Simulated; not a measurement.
# Phonon-limited resistivity of Er (P6_3/mmc), part 2 of 3

How good a conductor is Er (P6_3/mmc) when only phonons scatter, and how much computing does the answer need?

DFT PBE, scalar-relativistic, plane waves, norm-conserving pseudopotentials, 4f of the trivalent lanthanide in the core.

So far. Step 2 (Relaxation): The largest force is now zero by symmetry and the largest stress component 0.029 GPa. Step 3 (Tight relaxation): The largest force is now zero by symmetry and the largest stress component 0.0016 GPa, small enough for phonons. The relaxed cell has a = 3.570, c = 5.529 Å (conventional setting).

### 4. Lattice stability: q 2×2×2, k 6×6×4

Before any scattering is computed, the phonons show whether the structure is a minimum.

input.yaml

```yaml
crystal:
  lattice:
    - [3.5702651627, 0.0, 0.0]
    - [-1.7851325814, 3.0919403292, 0.0]
    - [0.0, 0.0, 5.5290631365]
  atoms:
    - { symbol: Er, position: [0.3333333333, 0.6666666667, 0.25] }
    - { symbol: Er, position: [0.6666666667, 0.3333333333, 0.75] }
kpoints:
  mp_grid: { grid: [6, 6, 4] }
hamiltonian:
  xc: pbe
  pseudopotentials:
    kind: nc
    paw: { Er: "pseudopotentials/pbe/nc/lanthanide_3plus/Er.nc.paw" }
scf:
  occupations: { method: methfessel_paxton, width: 0.2 }
output:
  eigenvalues: true
phonons:
  method: dfpt
  qmesh: [2, 2, 2]
  temperatures: { t_max: 1000, t_step: 50 }
  qpath:
    path:
      - [[0.0, 0.0, 0.0], [0.5, 0.0, 0.0], [0.33333333, 0.33333333, 0.0], [0.0, 0.0, 0.0], [0.0, 0.0, 0.5], [0.5, 0.0, 0.5], [0.33333333, 0.33333333, 0.5], [0.0, 0.0, 0.5]]
      - [[0.5, 0.0, 0.5], [0.5, 0.0, 0.0]]
      - [[0.33333333, 0.33333333, 0.5], [0.33333333, 0.33333333, 0.0]]
    npoints: 10
```

The run is started by

```bash
$ dft run input.yaml --threads 4 --pin off --max-ram 10240MiB --backend cpu --events-out ev --progress --plain --runs-dir out
```

Numbers of over 12 decimals in the logs are rounded to 6 here.

The program printed:

```text
[...]
Crystal: 2 atoms, lattice volume = 61.036 Å³
Basis set: ecut = 761.918815 eV, 2917 PW (Γ), exchange–correlation on 72×72×100 points (8 copies of the dense FFT grid, shifted against one another)
Bands: 15, of which v1, the nominal top of the filled ones, is band 11 counted from 1 (10 counted from 0)
Symmetry: 24 space group operations
k-points: 21 of 144
[...]
SCF iter   1: F=—  HF=-2456.851826 eV  |F-HF|=—  |Δ(HF+E_count)|=         —  Δρ=1.36e-2  dr2=1.65e-1  ethr=3.10e-3  ⟨swp⟩=4.6  Hψ=1387  notcnv=0
[...]
SCF iter   8: F=-2456.817925 eV  HF=-2456.817925 eV  |F-HF|=9.09e-13  |Δ(HF+E_count)|=  4.00e-11  S|Δr|=    0.00e0  Δρ=1.07e-7  dr2=6.89e-12  ethr=1.00e-12  ⟨swp⟩=8.0  Hψ=1816  notcnv=0
SCF 1 converged in 8 iterations: F = -2456.817925 eV  dr2 = 6.89e-12
NSCF: frozen V_eff on 21 k-points
[...]
DFPT response loops at q = (0, 0, 0) (fractional): preconditioner auto → Kerker (q_TF=auto, 2.302 Å⁻¹) (partly filled bands, converged f_vac=0.000); β = 1.00, the filter's whole step (`scf.mixing.beta` (0.50) is not read by the response loops under this deck's `scf.mixing.preconditioner`; to damp them name `kerker` or `kerker_dos`, under which they read `scf.mixing.beta`, and type it under 1.00, their step now; both keys bind the ground state too); Broyden in place of MSR1
[...]
SCF converged after 8 iterations
Stability not checked: this state was not tested for a lower state beside it, because cold or Methfessel-Paxton smearing, or corrected tetrahedra, fill the levels in a way that the test cannot read (fill_not_monotonic; see scf.lower_state_search)
Free energy (F): -2456.817925 eV
[...]
Internal energy: -2456.813960 eV  (E = F + TS)
E sigma→0 (E₀):  -2456.816934 eV
Entropy (-TS):   -0.003965 eV (-1.982 meV/atom)
Fermi energy:    10.271123 eV
[...]
--- Band table (eV; the first three rows and the last of 21) ---
  k-point 0: bands = [... 7 lower, -14.1162, 4.7367, 7.9863, 11.3022, 12.1622, 12.1622, 12.6595, 12.9033]
  k-point 1: bands = [... 7 lower, -14.1872, 5.1971, 7.5949, 11.0219, 11.9777, 11.9777, 12.2088, 12.5327]
  k-point 2: bands = [... 7 lower, -14.2245, 6.3828, 6.3828, 11.3431, 11.3431, 12.0541, 12.0541, 12.0541]
  k-point 20: bands = [... 7 lower, -14.2313, 9.6362, 9.6362, 9.7892, 9.7892, 10.6927, 10.6927, 13.3779]
--- Phonons (Γ-DFPT): 2 representative perturbations + reference (Σ response iterations 5) ---
  ASR residual: 4.017e-5 → 0.000e0 eV/Å²; symmetrization residual: 1.580e-10 eV/Å²
  ASR residual per site (eV/Å²): 4.02e-5 4.02e-5
  Γ frequencies (cm⁻¹): 0.00 0.00 0.00 66.06 66.06 120.77
--- Phonons (arbitrary-q DFPT): 4 irreducible q on the 2×2×2 mesh ---
  q = [0.0000, 0.0000, 0.0000] (star 1, of the zone-centre solve; hermiticity 3.52e-11, symmetrization 1.76e-11): -0.00 0.00 0.00 66.06 66.06 120.77
  q = [0.0000, 0.0000, -0.5000] (star 1, 2 solved perturbations in 60 linear systems a pass and spin channel, the states on 39 of 144 k-point pairs; hermiticity 4.06e-9, symmetrization 2.03e-9, the responses' own estimated error 4.2e-4 eV/Å²): 50.18 50.18 50.18 50.18 84.72 84.72
  q = [0.0000, -0.5000, 0.0000] (star 3, 3 solved perturbations on 39 of 144 k-point pairs; hermiticity 6.81e-9, symmetrization 2.74e-10, the responses' own estimated error 4.0e-4 eV/Å²): 59.46 69.94 92.89 102.09 102.67 112.01
[...]
sum rule: each row above includes the acoustic sum rule's correction from the zone centre's row sums; it moved no ω² by more than (0.26 cm⁻¹)²
  mesh force constants: q→R imaginary residual 7.93e-18; ASR residual 4.017e-5 → 0.000e0 eV/Å²; symmetrization residual 5.773e-15 eV/Å²
  interpolated dispersion: 93 rows × 6 modes
  density of states and harmonic sums: on the 20×20×12 q-mesh, interpolated from the force constants of a 2×2×2 supercell (no non-analytic term)
  largest difference from the sums on the solved wave vectors: F 9.49e-2 eV, S 1.27e-4 and C_V 3.23e-5 eV/K
  zero-point energy: 0.029400 eV/cell   skipped modes (ω ≤ 0): 3   left out of the sums: 1.04e-4 of the cell's modes: C_V's classical limit lies that fraction below 3 k_B per atom; for a crystal, a wire or a layer, F and S can be off by more, and a phonons.interpolated_qmesh denser along its periods is the remedy for the sampling
```

Run time: 16 s. Hardware: 4 threads of Arm Neoverse V2, shared host; peak memory 0.57 GiB.

This step gave:

- zero point energy: 0.02940 eV/cell
- share of imaginary modes in the plain interpolation between solved wavevectors: 0
- highest frequency, solved or plainly interpolated: 120.8 cm⁻¹
- Debye temperature (second moment): 152 K

Solved on the 2×2×2 mesh alone; all other wavevectors are interpolated. The phonon branches at the labelled points (cm⁻¹):

```tsv
point	branch 1	branch 2	branch 3	branch 4	branch 5	branch 6
Γ	0	0	0	66	66	121
halfway	42	44	62	86	89	119
M	60	70	93	102	103	112
halfway	70	78	95	99	104	107
K	84	94	94	95	95	105
halfway	51	52	67	90	93	117
Γ	0	0	0	66	66	121
halfway	28	28	46	62	62	111
A	50	50	50	50	85	85
halfway	64	64	65	65	88	88
L	68	68	76	76	97	97
halfway	66	66	82	82	97	97
H	66	66	86	86	96	96
halfway	65	65	70	70	89	89
A	50	50	50	50	85	85
jump to L	68	68	76	76	97	97
halfway	63	65	85	94	99	105
M	60	70	93	102	103	112
jump to H	66	66	86	86	96	96
halfway	78	78	83	98	98	98
K	84	94	94	95	95	105
```

The phonon branches as a text plot (rows in cm⁻¹):

```
    118 |*****           *******
    113 |     ****      *       *                           *
    108 |         *    *                                   *
    103 |       ********         *                       ****  **
     98 |     **  *** ***                ********       **** ****
     93 |    *  **** **  *        *     *        **       * *   *
     88 |      *    * ** **           **      **   **    * * * *
     83 |   *      **** * *        ***       *  *    ***  *  ****
     78 |  *  *        *   *      *      ****    *      **
     73 | ** *    **        *           *         *     *     *
     68 |**     ***     **   ***       *************    ** ***
     63 |      *                **    *            **    ***
     58 |     ****        *      *   *               *      *
     53 |   ***          *        ***                 **
     48 |    *                  * *
     43 |                 **
     38 |  **                    *
     33 |   *              *
     28 | **                *   *
     23 |                   *
     18 | *                    *
     13 |*                   * *
      8 |*
      3 |                     *
         Γ      M    K        Γ   A       L    H       A|L M|H  K
```

Lowest modes at the softest wavevector of the mesh. Modes at q = (0.000, 0.000, 0.500):

```tsv
mode	frequency (cm⁻¹)
1	50.2
2	50.2
3	50.2
4	50.2
5	84.7
6	84.7
```

Displacements in mode 1 (50.2 cm⁻¹), the largest set to 1, in the home cell (x, y, z of the real part, then of the imaginary part):
```
Er1  0.00  0.71  0.00  0.00 -0.09  0.00
Er2 -0.08 -1.00  0.00  0.29 -0.09  0.00
```

Displacements in mode 5 (84.7 cm⁻¹), the largest set to 1, in the home cell:
```
Er1  0.00  0.00  0.28
Er2  0.00  0.00 -1.00
```

Among the solved wavevectors the lowest mode, translations apart, is 50.2 cm⁻¹, so these are real on this k mesh.

### 5. Electron–phonon run: q 2×2×2, k 6×6×4, scattering 8×8×8

The cheapest meshes give a first estimate and the cost of a run.

Changes to input.yaml since step 4:

```diff
@@ -29 +29,6 @@
     npoints: 10
+  electrical_resistivity:
+    mesh: [8, 8, 8]
+    temperatures: [20.0, 50.0, 80.0, 100.0, 150.0, 200.0, 273.0, 300.0, 400.0, 500.0, 600.0, 800.0]
+  superconductivity: { mesh: [8, 8, 8], eliashberg_equations: false }
+  electron_occupations: "off"
```

The program printed:

```text
[...]
Crystal: 2 atoms, lattice volume = 61.036 Å³
Basis set: ecut = 761.918815 eV, 2917 PW (Γ), exchange–correlation on 72×72×100 points (8 copies of the dense FFT grid, shifted against one another)
Bands: 15, of which v1, the nominal top of the filled ones, is band 11 counted from 1 (10 counted from 0)
Symmetry: 24 space group operations
k-points: 21 of 144
[...]
SCF iter   1: F=—  HF=-2456.851826 eV  |F-HF|=—  |Δ(HF+E_count)|=         —  Δρ=1.36e-2  dr2=1.65e-1  ethr=3.10e-3  ⟨swp⟩=4.6  Hψ=1387  notcnv=0
[...]
SCF iter   8: F=-2456.817925 eV  HF=-2456.817925 eV  |F-HF|=9.09e-13  |Δ(HF+E_count)|=  4.00e-11  S|Δr|=    0.00e0  Δρ=1.07e-7  dr2=6.89e-12  ethr=1.00e-12  ⟨swp⟩=8.0  Hψ=1816  notcnv=0
SCF 1 converged in 8 iterations: F = -2456.817925 eV  dr2 = 6.89e-12
[...]
SCF iter   1: F=—  HF=-2456.851826 eV  |F-HF|=—  |Δ(HF+E_count)|=         —  Δρ=1.36e-2  dr2=1.65e-1  ethr=3.10e-3  ⟨swp⟩=4.6  Hψ=1387  notcnv=0
[...]
SCF iter   8: F=-2456.817925 eV  HF=-2456.817925 eV  |F-HF|=1.36e-12  |Δ(HF+E_count)|=  4.27e-11  S|Δr|=    0.00e0  Δρ=1.07e-7  dr2=6.90e-12  ethr=1.00e-12  ⟨swp⟩=3.0  Hψ=865  notcnv=0
SCF 2 converged in 8 iterations: F = -2456.817925 eV  dr2 = 6.90e-12
[...]
SCF converged after 8 iterations
[...]
Free energy (F): -2456.817925 eV
[...]
Internal energy: -2456.813960 eV  (E = F + TS)
E sigma→0 (E₀):  -2456.816934 eV
Entropy (-TS):   -0.003965 eV (-1.982 meV/atom)
Fermi energy:    10.271123 eV
[...]
--- Band table (eV; the first three rows and the last of 21) ---
  k-point 0: bands = [... 7 lower, -14.1162, 4.7367, 7.9863, 11.3022, 12.1622, 12.1622, 12.6595, 12.9033]
  k-point 1: bands = [... 7 lower, -14.1872, 5.1971, 7.5949, 11.0219, 11.9777, 11.9777, 12.2088, 12.5327]
  k-point 2: bands = [... 7 lower, -14.2245, 6.3828, 6.3828, 11.3431, 11.3431, 12.0541, 12.0541, 12.0541]
  k-point 20: bands = [... 7 lower, -14.2313, 9.6362, 9.6362, 9.7892, 9.7892, 10.6927, 10.6927, 13.3779]
[...]
ASR residual: 1.961e-5 → 0.000e0 eV/Å²; symmetrization residual: 1.580e-10 eV/Å²
  ASR residual per site (eV/Å²): 1.96e-5 1.96e-5
  Γ frequencies (cm⁻¹): 0.00 0.00 0.00 66.06 66.06 120.77
--- Phonons (arbitrary-q DFPT): 4 irreducible q on the 2×2×2 mesh ---
[...]
interpolated dispersion: 93 rows × 6 modes
[...]
--- Electrical resistivity: potentials and phonons of a 2×2×2 supercell ---
  scattering by harmonic phonons alone, with no dipole-dipole term; scattering by other electrons, impurities, surfaces and spin disorder is left out, and so is spin–orbit coupling
  the resistivity is that of a variational response, whose dependence on the energy is improved iteratively
  at the Fermi level of each mesh (of a tensor a third of its trace):
           mesh   spin    states/(eV spin)  plasma energy (eV)         λ      λ_tr    ħω_log (meV)
          8×8×8                     1.7418              4.1817    0.5940    0.6537           9.176
          4×4×4                     2.0566              3.8800    0.6730    0.7903           9.259
  resistivity on the deck's mesh, µΩ·cm:
     T (K)       trace/3  mesh converged            xx            yy            zz    lowest order   relaxation time
     20.00     2.9223e-1              no     3.4562e-1     3.4562e-1     1.8544e-1       4.8303e-1         3.1469e-1
     50.00      4.8522e0              no      5.6739e0      5.6739e0      3.2090e0        5.3727e0          4.6427e0
     80.00      1.0469e1              no      1.2238e1      1.2238e1      6.9310e0        1.0912e1          9.8795e0
    100.00      1.4000e1              no      1.6363e1      1.6363e1      9.2740e0        1.4468e1          1.3188e1
    150.00      2.2439e1              no      2.6222e1      2.6222e1      1.4874e1        2.3082e1          2.1114e1
    200.00      3.0682e1              no      3.5856e1      3.5856e1      2.0334e1        3.1550e1          2.8861e1
    273.00      4.2685e1              no      4.9910e1      4.9910e1      2.8235e1        4.3924e1          4.0145e1
    300.00      4.7145e1              no      5.5143e1      5.5143e1      3.1149e1        4.8535e1          4.4341e1
    400.00      6.3846e1              no      7.4802e1      7.4802e1      4.1933e1        6.5866e1          6.0057e1
    500.00      8.0867e1              no      9.4930e1      9.4930e1      5.2740e1        8.3653e1          7.6085e1
    600.00      9.8191e1              no      1.1548e2      1.1548e2      6.3613e1        1.0189e2          9.2396e1
    800.00      1.3341e2              no      1.5727e2      1.5727e2      8.5685e1        1.3945e2          1.2553e2
  mean free path at 20 K (of a tensor a third of its trace): 465 nm by what each carries, 372 by the Fermi surface alone
  Hall coefficient in a weak field at 20 K (a third of the trace): -6.211e-11 m³/C (how far it moves between the two finest meshes is not known); by each state's relaxation time: -8.152e-11 m³/C; by a constant relaxation time: -4.514e-11 m³/C
[...]
the resistivity times a path that all electrons share, by the Fermi surface of the deck's mesh alone (a third of the trace): 1.094e-15 Ω·m²
  not converged in the mesh (λ; λ_tr; the resistivity at 20 K by 61.94 %; the resistivity at 50 K by 84.43 %; the resistivity at 80 K by 84.76 %; the resistivity at 100 K by 83.39 %; the resistivity at 150 K by 79.24 %; the resistivity at 200 K by 75.27 %; the resistivity at 273 K by 70.21 %; the resistivity at 300 K by 68.55 %; the resistivity at 400 K by 63.17 %; the resistivity at 500 K by 58.72 %; the resistivity [...]
  vibrations of 8 cells: unjudged by the run; compare a larger repeat
  the changes of the potential over all sites missed a rigid shift's by 0.00 % (the site terms' by 0.00 %)
  between the force constants' wavevectors the phonons are obtained by Fourier interpolation alone: phonons.electron_occupations is off
--- Superconductivity: potentials and phonons of a 2×2×2 supercell ---
  pairing by harmonic phonons, in the closed forms alone; spin fluctuations are left out, and so is spin–orbit coupling
           mesh         λ    ħω_log (meV)  μ* declared at (meV)
          8×8×8    0.5940           9.176                9.766
          4×4×4    0.6730           9.259                9.825
  λ by the species' shares of the modes' patterns: Er 0.5940
  transition temperature on the deck's mesh (K), isotropic and anisotropic, restricted to the Fermi surface (FSR) and over the full bandwidth (FBW), and the last with the density of states resolved in a narrower window:
        μ*   McMillan   Allen–Dynes      iso. FSR      iso. FBW    aniso. FSR    aniso. FBW  narrow window
      0.08      2.898         2.981             -             -             -             -              -
      0.10      2.362         2.423             -             -             -             -              -
      0.12      1.875         1.920             -             -             -             -              -
      0.13      1.651         1.689             -             -             -             -              -
      0.14      1.442         1.474             -             -             -             -              -
      0.16      1.068         1.090             -             -             -             -              -
      0.20      0.502         0.511             -             -             -             -              -
  not judged without the Eliashberg equations: between neighbouring meshes, the two finest first, λ moves by 13.30 %
  vibrations of 8 cells: unjudged by the run; compare a larger repeat
[...]
```

Wall time 59 s (4 threads); peak memory 1.1 GiB.

This step gave:

- resistivity at 300 K: 47.15 μΩ cm, mean of the axes
- coupling constant λ: 0.594
- density of states at the Fermi level: 1.742 states/eV a spin and cell
- log mean phonon energy ħω_log: 9.176 meV
- transport coupling constant λ_tr: 0.6534, 0.6534, 0.6544 (xx, yy, zz)
- Drude plasma energy: 3.731, 3.731, 4.961 eV (xx, yy, zz)
- resistivity times mean free path: 13.04, 13.04, 6.733 × 10⁻¹⁶ Ω m² (xx, yy, zz)
- second-moment phonon energy ħω₂: 9.766 meV
- coupling λ by branch: 0.123, 0.116, 0.102, 0.0851, 0.094, 0.0738 (branches by rank of frequency)

Eliashberg function α²F against phonon energy; read off at these points:

```tsv
phonon energy (meV)	α²F	α²F tr
1.00	5.1e-6	0
1.50	2.3e-4	1.0e-4
2.00	7.2e-4	3.6e-4
2.50	0.00214	9.7e-4
3.00	0.00512	0.00267
3.50	0.00930	0.00534
4.00	0.0149	0.00929
4.50	0.0218	0.0148
5.00	0.0325	0.0240
5.50	0.0485	0.0390
6.00	0.0721	0.0622
6.50	0.104	0.0970
7.00	0.169	0.169
7.50	0.296	0.330
8.00	0.524	0.641
8.13	0.606	0.732
8.50	0.471	0.530
9.00	0.333	0.347
9.50	0.418	0.472
9.65	0.456	0.518
10.00	0.399	0.455
10.50	0.376	0.436
11.00	0.390	0.433
11.50	0.384	0.418
11.87	0.702	0.862
12.00	0.672	0.798
12.50	0.416	0.450
13.00	0.199	0.238
13.50	0.146	0.172
14.00	0.0854	0.0956
14.50	0.0482	0.0508
```

By its own test the run is not converged in the mesh. λ = 0.594 and 47.1 μΩ cm at 300 K. The run's own test puts 69 % between its two finest meshes on the component of the resistivity at 300 K that moves most, so it is not converged. By the run's own test λ moves by 13 % between its two finest scattering meshes.

### 6. Coupling and resistivity: q 3×3×2, k 9×9×4, scattering 12×12×8

The next rung changes the q mesh, which sets the reach of the force constants and couplings; the k mesh of the density and its response; the scattering mesh, which samples the Fermi surface; the phonon self-energy between the q points, now taken in.

Changes to input.yaml since step 5:

```diff
@@ -9,3 +9,3 @@
 kpoints:
-  mp_grid: { grid: [6, 6, 4] }
+  mp_grid: { grid: [9, 9, 4] }
 hamiltonian:
@@ -21,3 +21,3 @@
   method: dfpt
-  qmesh: [2, 2, 2]
+  qmesh: [3, 3, 2]
   temperatures: { t_max: 1000, t_step: 50 }
@@ -30,5 +30,4 @@
   electrical_resistivity:
-    mesh: [8, 8, 8]
+    mesh: [12, 12, 8]
     temperatures: [20.0, 50.0, 80.0, 100.0, 150.0, 200.0, 273.0, 300.0, 400.0, 500.0, 600.0, 800.0]
-  superconductivity: { mesh: [8, 8, 8], eliashberg_equations: false }
-  electron_occupations: "off"
+  superconductivity: { mesh: [12, 12, 8] }
```

The program printed:

```text
[...]
Crystal: 2 atoms, lattice volume = 61.036 Å³
Basis set: ecut = 761.918815 eV, 2917 PW (Γ), exchange–correlation on 72×72×100 points (8 copies of the dense FFT grid, shifted against one another)
Bands: 15, of which v1, the nominal top of the filled ones, is band 11 counted from 1 (10 counted from 0)
Symmetry: 24 space group operations
k-points: 36 of 324
[...]
gaps at the Fermi level over the full bandwidth under μ* = 0.1, 0.621 K: 0.268 to 0.521 meV
[...]
not converged in the mesh (the transition temperature): between neighbouring meshes, the two finest first, λ moves by 1.36 % and the anisotropic transition temperature over the full bandwidth at μ* = 0.13 by 5.69 %; converged means that the two finest part by at most 2.00 % and 5.00 %
  vibrations of 18 cells: unjudged by the run; compare a larger repeat
[...]
[key lines of the parts left out:]
SCF converged after 7 iterations
Free energy (F): -2456.810141 eV
Fermi energy:    10.239447 eV
```

The job ended after 2.9 min (4 threads; peak memory 2.2 GiB).

Numbers from this step:

| Quantity | Value |
| --- | --- |
| zero point energy | 0.02996 eV/cell |
| highest frequency, solved or plainly interpolated | 120.3 cm⁻¹ |
| Debye temperature (second moment) | 155 K |
| resistivity at 300 K | 50.71 μΩ cm, mean of the axes |
| coupling constant λ | 0.6104 |
| density of states at the Fermi level | 1.621 states/eV a spin and cell |
| log mean phonon energy ħω_log | 8.632 meV |
| transport coupling constant λ_tr | 0.6772, 0.6772, 0.692 (xx, yy, zz) |
| Drude plasma energy | 3.638, 3.638, 5.038 eV (xx, yy, zz) |
| resistivity times mean free path | 13.93, 13.93, 6.842 × 10⁻¹⁶ Ω m² (xx, yy, zz) |
| second-moment phonon energy ħω₂ | 9.264 meV |
| coupling λ by branch | 0.148, 0.128, 0.103, 0.0872, 0.082, 0.0613 (branches by rank of frequency) |

Phonon-limited, linearised Boltzmann equation on a 12x12x8 mesh. Table of resistivity by temperature; values in μΩ cm:

```tsv
temperature (K)	along x	along z
20	0.482	0.245
50	6.55	3.49
80	13.6	7.23
100	18.1	9.59
150	28.8	15.3
200	39.3	20.9
273	54.4	29.0
300	60.1	32.0
400	81.2	43.1
500	103	54.4
600	124	65.7
800	169	88.8
```

Some states were left unconverged by the eigensolver. By its own test the run is not converged in the mesh. λ = 0.610 and 50.7 μΩ cm at 300 K, against 0.594 and 47.1 in the run with q 2×2×2, k 6×6×4, scattering 8×8×8 (+2.8 % and +7.6 %). The run's own test puts 39 % between its two finest meshes on the component of the resistivity at 300 K that moves most, more than that change.

(Part 2 of 3 ends here.)

[Logs are printed without paths, hosts, clocks, repeated set-up lines and the standing remarks that a program may print on its own settings, such as how far it seeks lower states.]

[Hosts, paths, dates, database ids (printed as entryN), source tags and the programs' standing remarks are cut or masked in the printed files.]
